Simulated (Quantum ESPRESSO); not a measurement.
# CO2 (invented, CdI2 type): deformation potentials from strained cells, part 2 of 3

Wanted: volume and shear deformation potentials of CO2 (invented, CdI2 type), with elastic constants from the same runs. The cell was relaxed beforehand at this level; its volume lies 15.8 % over that of the starting entry.

Quantum ESPRESSO 7.5; DFT PBEsol, scalar-relativistic, plane waves, GBRV ultrasoft pseudopotentials.

So far. Step 2 (Ground state): At this level the gap is 4.79 eV on the k-mesh of the self-consistent run, which can miss the band edges. Step 3 (Curvature at the band edges): The refined gap is 4.781 eV, 8 meV under the value on the ground-state mesh, which misses an extremum.

### Step 8. Ground state of the strained cell: along x, +1 %

A stretch along x gives the potentials and stresses for that axis.

The cell differs from the one that the last finished run ended in (a 2.325 → 2.372 Å, b 2.325 → 2.354 Å, c 5.053 → 5.104 Å, γ 120.0 → 120.2°).

relax.in reads:

```
&CONTROL
  calculation   = 'relax'
  prefix        = 'x'
  outdir        = './tmp'
  pseudo_dir    = './pseudo'
  tprnfor       = .true.
  tstress       = .true.
  forc_conv_thr = 1.5d-04
  etot_conv_thr = 1.0d-06
  nstep         = 40
/
&SYSTEM
  ibrav       = 0
  nat         = 3
  ntyp        = 2
  ecutwfc     = 45.0
  ecutrho     = 270.0
  occupations = 'fixed'
  nbnd        = 10
/
&ELECTRONS
  conv_thr         = 1.0d-10
  mixing_beta      = 0.7
  electron_maxstep = 100
/
&IONS
/
ATOMIC_SPECIES
 C      12.0110  C.upf
 O      15.9990  O.upf
CELL_PARAMETERS angstrom
     2.371551166    0.000000000    0.000000000
    -1.185775583    2.033488669    0.000000000
     0.000000000    0.000000000    5.103641151
ATOMIC_POSITIONS crystal
 C      0.000000000   0.000000000   0.000000000
 O      0.333333333   0.666666667   0.171556534
 O      0.666666667   0.333333333   0.828443466
K_POINTS automatic
 9 9 4 0 0 0
```

Command:

```console
$ OMP_NUM_THREADS=1 mpirun -n 4 pw.x -nk 4 -in relax.in > relax.out
```

Log:

```text
[banner, memory and clock lines left out]
Program PWSCF v.7.5

     Message from routine setup:
     using ibrav=0 with symmetry is DISCOURAGED, use correct ibrav instead

     G-vector sticks info

     bravais-lattice index     =            0
     lattice parameter (alat)  =       4.4816  a.u.
     unit-cell volume          =     166.0929 (a.u.)^3
     number of atoms/cell      =            3
     number of atomic types    =            2
     number of electrons       =        16.00
[...]
bfgs converged in   6 scf cycles and   5 bfgs steps
     (criteria: energy <  1.0E-06 Ry, force <  1.5E-04 Ry/Bohr)

     End of BFGS Geometry Optimization

     Final energy             =     -75.5830181237 Ry

     File ./tmp/x.bfgs deleted, as requested
Begin final coordinates

ATOMIC_POSITIONS (crystal)
[...]
O                0.3304993172        0.6609986354        0.1713613784
O                0.6695006828        0.3390013646        0.8286386216
End final coordinates

     XML data file, charge density, pseudopotentials, collected wavefunctions
[key lines of the parts left out:]
!    total energy              =     -75.58301812 Ry
convergence has been achieved in   5 iterations
```

Run time: 14 s. Hardware: 4 MPI ranks of Arm Neoverse V1, shared host; peak memory 0.16 GiB; 55 s of CPU time.

The steps of the relaxation:

| step | energy less that of the first step (eV) | largest force (eV/Å) |
| --- | --- | --- |
| 1 | 0.0000 | 0.1341 |
| 2 | -0.0006 | 0.0983 |
| 3 | -0.0011 | 0.0646 |
| 4 | -0.0015 | 0.0172 |
| 5 | -0.0015 | 0.0033 |
| 6 | -0.0015 | 0.0008 |

The atoms that moved most (Å):

| atom | dx | dy | dz | length |
| --- | --- | --- | --- | --- |
| O3 | 0.000 | 0.012 | 0.001 | 0.012 |
| O2 | 0.000 | -0.012 | -0.001 | 0.012 |

Final coordinates:

```
C O
1.0
     2.37155    0.00000    0.00000
    -1.18578    2.03349    0.00000
     0.00000    0.00000    5.10364
C O
1 2
Direct
  0.00000 0.00000 0.00000
  0.33050 0.66100 0.17136
  0.66950 0.33900 0.82864
```

The relaxation ends 0.5 meV an atom lower, with a largest force of 7.8e-4 eV/Å.

### Step 9. Strained cell: along x, +1 %

bands.in reads:

```
&CONTROL
  verbosity = 'high'
  calculation   = 'bands'
  prefix        = 'x'
  outdir        = './tmp'
  pseudo_dir    = './pseudo'
/
&SYSTEM
  nbnd = 14
  ibrav       = 0
  nat         = 3
  ntyp        = 2
  ecutwfc     = 45.0
  ecutrho     = 270.0
  occupations = 'fixed'
/
&ELECTRONS
  diago_full_acc = .true.
  diago_thr_init = 1.0d-9
  conv_thr         = 1.0d-10
  mixing_beta      = 0.7
  electron_maxstep = 100
/
ATOMIC_SPECIES
 C      12.0110  C.upf
 O      15.9990  O.upf
CELL_PARAMETERS angstrom
     2.371551166    0.000000000    0.000000000
    -1.185775583    2.033488669    0.000000000
     0.000000000    0.000000000    5.103641151
ATOMIC_POSITIONS crystal
 C      0.000000000   0.000000000   0.000000000
 O      0.330499317   0.660998635   0.171361378
 O      0.669500683   0.339001365   0.828638622
K_POINTS crystal
 6
   0.500000000  0.500000000  0.000000000 1
   0.000000000  0.500000000  0.000000000 1
   0.500000000  0.000000000  0.000000000 1
  -0.186889130  0.186889130  0.111678561 1
   0.000000000 -0.186889130  0.111678561 1
  -0.186889130  0.000000000 -0.111678561 1
```

Command:

```console
$ OMP_NUM_THREADS=1 mpirun -n 4 pw.x -nk 4 -in bands.in > bands.out
```

Log:

```text
[banner, memory and clock lines left out]
Program PWSCF v.7.5

     Atomic positions and unit cell read from directory:
     ./tmp/x.save/

     Message from routine setup:
     using ibrav=0 with symmetry is DISCOURAGED, use correct ibrav instead

     G-vector sticks info

     bravais-lattice index     =            0
     lattice parameter (alat)  =       4.4816  a.u.
     unit-cell volume          =     166.0929 (a.u.)^3
     number of atoms/cell      =            3
     number of atomic types    =            2
     number of electrons       =        16.00
[...]
k = 0.5000 0.2916 0.0000 (   852 PWs)   bands (ev):

   -15.1267 -13.4634  -6.5940  -4.4446  -1.0081   1.3112   3.8640   4.1195
     9.2733  12.7231  14.5084  15.9379  20.2147  22.2764

          k =-0.1869 0.1090 0.0519 (   847 PWs)   bands (ev):

   -19.0898 -13.8243  -2.0712  -1.0628   1.0330   2.0050   3.8848   4.5091
    10.7018  12.2329  12.9073  13.3130  16.9763  24.8386

     [... levels at further points cut ...]
          k =-0.1869-0.1090-0.0519 (   847 PWs)   bands (ev):

   -19.0898 -13.8243  -2.0712  -1.0628   1.0330   2.0050   3.8848   4.5091
    10.7018  12.2329  12.9073  13.3130  16.9763  24.8386

     XML data file, pseudopotentials, collected wavefunctions
```

The job ended after 1 s (4 MPI ranks; peak memory 0.16 GiB).

From the highest filled level of the list; bands 1 to 8 are filled. Levels at the listed points:

| k1 | k2 | k3 | band 6 (eV) | band 7 (eV) | band 8 (eV) | band 9 (eV) | band 10 (eV) | band 11 (eV) |
| --- | --- | --- | --- | --- | --- | --- | --- | --- |
| 0.5 | 0.5 | 0 | -3.198 | -0.6451 | -0.3896 | 4.764 | 8.214 | 9.999 |
| 0 | 0.5 | 0 | -3.276 | -0.5842 | -0.4576 | 4.695 | 8.099 | 9.84 |
| 0.5 | 0 | 0 | -3.198 | -0.6451 | -0.3896 | 4.764 | 8.214 | 9.999 |
| -0.1869 | 0.1869 | 0.1117 | -2.504 | -0.6244 | 0 | 6.193 | 7.724 | 8.398 |
| 0 | -0.1869 | 0.1117 | -2.559 | -0.6605 | -1.00e-4 | 6.164 | 7.75 | 8.095 |
| -0.1869 | 0 | -0.1117 | -2.504 | -0.6244 | 0 | 6.193 | 7.724 | 8.398 |

### Step 10. Ground state of the strained cell: along x, -1 %

The opposite sign, so that central differences cancel the even orders.

The cell differs from the one that the last finished run ended in (a 2.372 → 2.325 Å, b 2.354 → 2.342 Å, γ 120.2 → 119.8°).

relax.in, as its differences from that of step 8:

```diff
@@ -31,4 +31,4 @@
 CELL_PARAMETERS angstrom
-     2.371551166    0.000000000    0.000000000
-    -1.185775583    2.033488669    0.000000000
+     2.324589757    0.000000000    0.000000000
+    -1.162294878    2.033488669    0.000000000
      0.000000000    0.000000000    5.103641151
```

Command:

```console
$ OMP_NUM_THREADS=1 mpirun -n 4 pw.x -nk 4 -in relax.in > relax.out
```

Log:

```text
[banner, memory and clock lines left out]
Program PWSCF v.7.5

     Message from routine setup:
     using ibrav=0 with symmetry is DISCOURAGED, use correct ibrav instead

     G-vector sticks info

     bravais-lattice index     =            0
     lattice parameter (alat)  =       4.3928  a.u.
     unit-cell volume          =     162.8039 (a.u.)^3
     number of atoms/cell      =            3
     number of atomic types    =            2
     number of electrons       =        16.00
[...]
bfgs converged in   5 scf cycles and   4 bfgs steps
     (criteria: energy <  1.0E-06 Ry, force <  1.5E-04 Ry/Bohr)

     End of BFGS Geometry Optimization

     Final energy             =     -75.5829519051 Ry

     File ./tmp/x.bfgs deleted, as requested
Begin final coordinates

ATOMIC_POSITIONS (crystal)
[...]
O                0.3359814063        0.6719628135        0.1717326434
O                0.6640185937        0.3280371865        0.8282673566
End final coordinates

     XML data file, charge density, pseudopotentials, collected wavefunctions
[key lines of the parts left out:]
!    total energy              =     -75.58295191 Ry
convergence has been achieved in   6 iterations
```

Run time: 12 s. Hardware: 4 MPI ranks; peak memory 0.16 GiB.

Relaxation path:

| step | energy less that of the first step (eV) | largest force (eV/Å) |
| --- | --- | --- |
| 1 | 0.0000 | 0.1300 |
| 2 | -0.0006 | 0.0955 |
| 3 | -0.0011 | 0.0617 |
| 4 | -0.0014 | 0.0105 |
| 5 | -0.0014 | 0.0006 |

The atoms that moved most (Å):

| atom | dx | dy | dz | length |
| --- | --- | --- | --- | --- |
| O3 | 0.000 | -0.011 | -0.001 | 0.011 |
| O2 | 0.000 | 0.011 | 0.001 | 0.011 |

Final coordinates:

```cif
data_structure
_symmetry_space_group_name_H-M 'P 1'
_symmetry_Int_Tables_number 1
_cell_length_a 2.3246
_cell_length_b 2.3422
_cell_length_c 5.1036
_cell_angle_alpha 90.000
_cell_angle_beta 90.000
_cell_angle_gamma 119.751
_cell_volume 24.13
loop_
_atom_site_label
_atom_site_type_symbol
_atom_site_fract_x
_atom_site_fract_y
_atom_site_fract_z
_atom_site_occupancy
C1 C 0.00000 0.00000 0.00000 1
O2 O 0.33598 0.67196 0.17173 1
O3 O 0.66402 0.32804 0.82827 1
```

The relaxation ends 0.5 meV an atom lower, with a largest force of 5.6e-4 eV/Å.

### Step 11. Strained cell: along x, -1 %

bands.in, as its differences from that of step 9:

```diff
@@ -27,4 +27,4 @@
 CELL_PARAMETERS angstrom
-     2.371551166    0.000000000    0.000000000
-    -1.185775583    2.033488669    0.000000000
+     2.324589757    0.000000000    0.000000000
+    -1.162294878    2.033488669    0.000000000
      0.000000000    0.000000000    5.103641151
@@ -32,4 +32,4 @@
  C      0.000000000   0.000000000   0.000000000
- O      0.330499317   0.660998635   0.171361378
- O      0.669500683   0.339001365   0.828638622
+ O      0.335981406   0.671962814   0.171732643
+ O      0.664018594   0.328037186   0.828267357
 K_POINTS crystal
```

Command:

```console
$ OMP_NUM_THREADS=1 mpirun -n 4 pw.x -nk 4 -in bands.in > bands.out
```

Log:

```text
[banner, memory and clock lines left out]
Program PWSCF v.7.5

     Atomic positions and unit cell read from directory:
     ./tmp/x.save/

     Message from routine setup:
     using ibrav=0 with symmetry is DISCOURAGED, use correct ibrav instead

     G-vector sticks info

     bravais-lattice index     =            0
     lattice parameter (alat)  =       4.3928  a.u.
     unit-cell volume          =     162.8039 (a.u.)^3
     number of atoms/cell      =            3
     number of atomic types    =            2
     number of electrons       =        16.00
[...]
k = 0.5000 0.2858 0.0000 (   832 PWs)   bands (ev):

   -15.0453 -13.1059  -6.6050  -4.3468  -0.8549   1.4286   4.1074   4.3378
     9.6235  13.0713  14.8233  16.5448  20.4917  22.8203

          k =-0.1869 0.1068 0.0509 (   830 PWs)   bands (ev):

   -19.1042 -13.7430  -1.8591  -0.8801   1.3025   2.2313   4.0140   4.8158
    11.1026  12.7459  13.2057  13.9971  17.3742  25.1524

     [... levels at further points cut ...]
          k =-0.1869-0.1068-0.0509 (   830 PWs)   bands (ev):

   -19.1042 -13.7430  -1.8591  -0.8801   1.3025   2.2313   4.0140   4.8158
    11.1026  12.7459  13.2057  13.9971  17.3742  25.1524

     XML data file, pseudopotentials, collected wavefunctions
```

It took 1 s on 4 MPI ranks; peak memory 0.16 GiB; 3.7 s of CPU time.

From the highest filled level of the list; bands 1 to 8 are filled. Levels at the listed points:

| k1 | k2 | k3 | band 6 (eV) | band 7 (eV) | band 8 (eV) | band 9 (eV) | band 10 (eV) | band 11 (eV) |
| --- | --- | --- | --- | --- | --- | --- | --- | --- |
| 0.5 | 0.5 | 0 | -3.398 | -0.7197 | -0.4893 | 4.796 | 8.244 | 9.996 |
| 0 | 0.5 | 0 | -3.34 | -0.7791 | -0.417 | 4.885 | 8.448 | 10.09 |
| 0.5 | 0 | 0 | -3.398 | -0.7197 | -0.4893 | 4.796 | 8.244 | 9.996 |
| -0.1869 | 0.1869 | 0.1117 | -2.596 | -0.813 | -0.0113 | 6.276 | 7.919 | 8.379 |
| 0 | -0.1869 | 0.1117 | -2.559 | -0.7771 | 0 | 6.322 | 8.079 | 8.492 |
| -0.1869 | 0 | -0.1117 | -2.596 | -0.813 | -0.0113 | 6.276 | 7.919 | 8.379 |

### Step 12. Ground state of the strained cell: along z, +1 %

A stretch along z gives the potentials and stresses for that axis.

The cell differs from the one that the last finished run ended in (a 2.325 → 2.348 Å, b 2.342 → 2.348 Å, c 5.104 → 5.155 Å, γ 119.8 → 120.0°).

relax.in, as its differences from that of step 10:

```diff
@@ -31,5 +31,5 @@
 CELL_PARAMETERS angstrom
-     2.324589757    0.000000000    0.000000000
-    -1.162294878    2.033488669    0.000000000
-     0.000000000    0.000000000    5.103641151
+     2.348070461    0.000000000    0.000000000
+    -1.174035231    2.033488669    0.000000000
+     0.000000000    0.000000000    5.154677563
 ATOMIC_POSITIONS crystal
```

Command:

```console
$ OMP_NUM_THREADS=1 mpirun -n 4 pw.x -nk 4 -in relax.in > relax.out
```

Log:

```text
[banner, memory and clock lines left out]
Program PWSCF v.7.5

     Message from routine setup:
     using ibrav=0 with symmetry is DISCOURAGED, use correct ibrav instead

     G-vector sticks info

     bravais-lattice index     =            0
     lattice parameter (alat)  =       4.4372  a.u.
     unit-cell volume          =     166.0929 (a.u.)^3
     number of atoms/cell      =            3
     number of atomic types    =            2
     number of electrons       =        16.00
[...]
bfgs converged in   4 scf cycles and   3 bfgs steps
     (criteria: energy <  1.0E-06 Ry, force <  1.5E-04 Ry/Bohr)

     End of BFGS Geometry Optimization

     Final energy             =     -75.5832490331 Ry

     File ./tmp/x.bfgs deleted, as requested
Begin final coordinates

ATOMIC_POSITIONS (crystal)
[...]
O                0.3333333330        0.6666666670        0.1698479053
O                0.6666666670        0.3333333330        0.8301520947
End final coordinates

     XML data file, charge density, pseudopotentials, collected wavefunctions
[key lines of the parts left out:]
!    total energy              =     -75.58324903 Ry
convergence has been achieved in   4 iterations
```

Wall time 5.1 s (4 MPI ranks); peak memory 0.16 GiB; 20 s of CPU time.

The relaxation ends 1.1 meV an atom lower, with a largest force of 1.2e-4 eV/Å.

### Step 13. Strained cell: along z, +1 %

bands.in, as its differences from that of step 11:

```diff
@@ -27,9 +27,9 @@
 CELL_PARAMETERS angstrom
-     2.324589757    0.000000000    0.000000000
-    -1.162294878    2.033488669    0.000000000
-     0.000000000    0.000000000    5.103641151
+     2.348070461    0.000000000    0.000000000
+    -1.174035231    2.033488669    0.000000000
+     0.000000000    0.000000000    5.154677563
 ATOMIC_POSITIONS crystal
  C      0.000000000   0.000000000   0.000000000
- O      0.335981406   0.671962814   0.171732643
- O      0.664018594   0.328037186   0.828267357
+ O      0.333333333   0.666666667   0.169847905
+ O      0.666666667   0.333333333   0.830152095
 K_POINTS crystal
```

Command:

```console
$ OMP_NUM_THREADS=1 mpirun -n 4 pw.x -nk 4 -in bands.in > bands.out
```

Log:

```text
[banner, memory and clock lines left out]
Program PWSCF v.7.5

     Atomic positions and unit cell read from directory:
     ./tmp/x.save/

     Message from routine setup:
     using ibrav=0 with symmetry is DISCOURAGED, use correct ibrav instead

     G-vector sticks info

     bravais-lattice index     =            0
     lattice parameter (alat)  =       4.4372  a.u.
     unit-cell volume          =     166.0929 (a.u.)^3
     number of atoms/cell      =            3
     number of atomic types    =            2
     number of electrons       =        16.00
[...]
k = 0.5000 0.2887 0.0000 (   848 PWs)   bands (ev):

   -15.2182 -13.4163  -6.7370  -4.5277  -1.0638   1.2379   3.8568   4.0926
     9.3115  12.8056  14.4961  16.0922  20.2147  22.3417

          k =-0.1869 0.1079 0.0509 (   849 PWs)   bands (ev):

   -19.2278 -13.9156  -2.0916  -1.0996   1.0376   1.9804   3.7979   4.5289
    10.7817  12.4385  12.8282  13.5017  16.9182  24.8387

     [... levels at further points cut ...]
          k =-0.1869-0.1079-0.0509 (   849 PWs)   bands (ev):

   -19.2278 -13.9156  -2.0916  -1.0996   1.0376   1.9804   3.7979   4.5289
    10.7817  12.4385  12.8282  13.5017  16.9182  24.8387

     XML data file, pseudopotentials, collected wavefunctions
```

Run time: 1 s. Hardware: 4 MPI ranks; peak memory 0.16 GiB; 3.6 s of CPU time.

From the highest filled level of the list; bands 1 to 8 are filled. Levels at the listed points:

| k1 | k2 | k3 | band 6 (eV) | band 7 (eV) | band 8 (eV) | band 9 (eV) | band 10 (eV) | band 11 (eV) |
| --- | --- | --- | --- | --- | --- | --- | --- | --- |
| 0.5 | 0.5 | 0 | -3.291 | -0.6721 | -0.4363 | 4.783 | 8.277 | 9.967 |
| 0 | 0.5 | 0 | -3.291 | -0.6721 | -0.4363 | 4.783 | 8.277 | 9.967 |
| 0.5 | 0 | 0 | -3.291 | -0.6721 | -0.4363 | 4.783 | 8.277 | 9.967 |
| -0.1869 | 0.1869 | 0.1117 | -2.549 | -0.731 | 0 | 6.253 | 7.91 | 8.299 |
| 0 | -0.1869 | 0.1117 | -2.549 | -0.731 | 0 | 6.253 | 7.91 | 8.299 |
| -0.1869 | 0 | -0.1117 | -2.549 | -0.731 | 0 | 6.253 | 7.91 | 8.299 |

### Step 14. Ground state of the strained cell: along z, -1 %

The opposite sign, so that central differences cancel the even orders.

The cell differs from the one that the last finished run ended in (c 5.155 → 5.053 Å).

relax.in, as its differences from that of step 12:

```diff
@@ -33,3 +33,3 @@
     -1.174035231    2.033488669    0.000000000
-     0.000000000    0.000000000    5.154677563
+     0.000000000    0.000000000    5.052604739
 ATOMIC_POSITIONS crystal
```

Command:

```console
$ OMP_NUM_THREADS=1 mpirun -n 4 pw.x -nk 4 -in relax.in > relax.out
```

Log:

```text
[banner, memory and clock lines left out]
Program PWSCF v.7.5

     Message from routine setup:
     using ibrav=0 with symmetry is DISCOURAGED, use correct ibrav instead

     G-vector sticks info

     bravais-lattice index     =            0
     lattice parameter (alat)  =       4.4372  a.u.
     unit-cell volume          =     162.8039 (a.u.)^3
     number of atoms/cell      =            3
     number of atomic types    =            2
     number of electrons       =        16.00
[...]
bfgs converged in   4 scf cycles and   3 bfgs steps
     (criteria: energy <  1.0E-06 Ry, force <  1.5E-04 Ry/Bohr)

     End of BFGS Geometry Optimization

     Final energy             =     -75.5831751390 Ry

     File ./tmp/x.bfgs deleted, as requested
Begin final coordinates

ATOMIC_POSITIONS (crystal)
[...]
O                0.3333333330        0.6666666670        0.1732659044
O                0.6666666670        0.3333333330        0.8267340956
End final coordinates

     XML data file, charge density, pseudopotentials, collected wavefunctions
[key lines of the parts left out:]
!    total energy              =     -75.58317514 Ry
convergence has been achieved in   4 iterations
```

Run time: 5.1 s. Hardware: 4 MPI ranks; peak memory 0.16 GiB.

The relaxation ends 1.0 meV an atom lower, with a largest force of 4.1e-5 eV/Å.

(Continued in part 3 of 3.)

[Launcher and loader lines and one remark on files are left out of these logs.]

[Logs are printed without paths, hosts, clocks, repeated set-up lines and the standing remarks that a program may print on its own settings, such as how far it seeks lower states.]

[Hosts, paths, dates, database ids (printed as entryN), source tags and the programs' standing remarks are cut or masked in the printed files.]
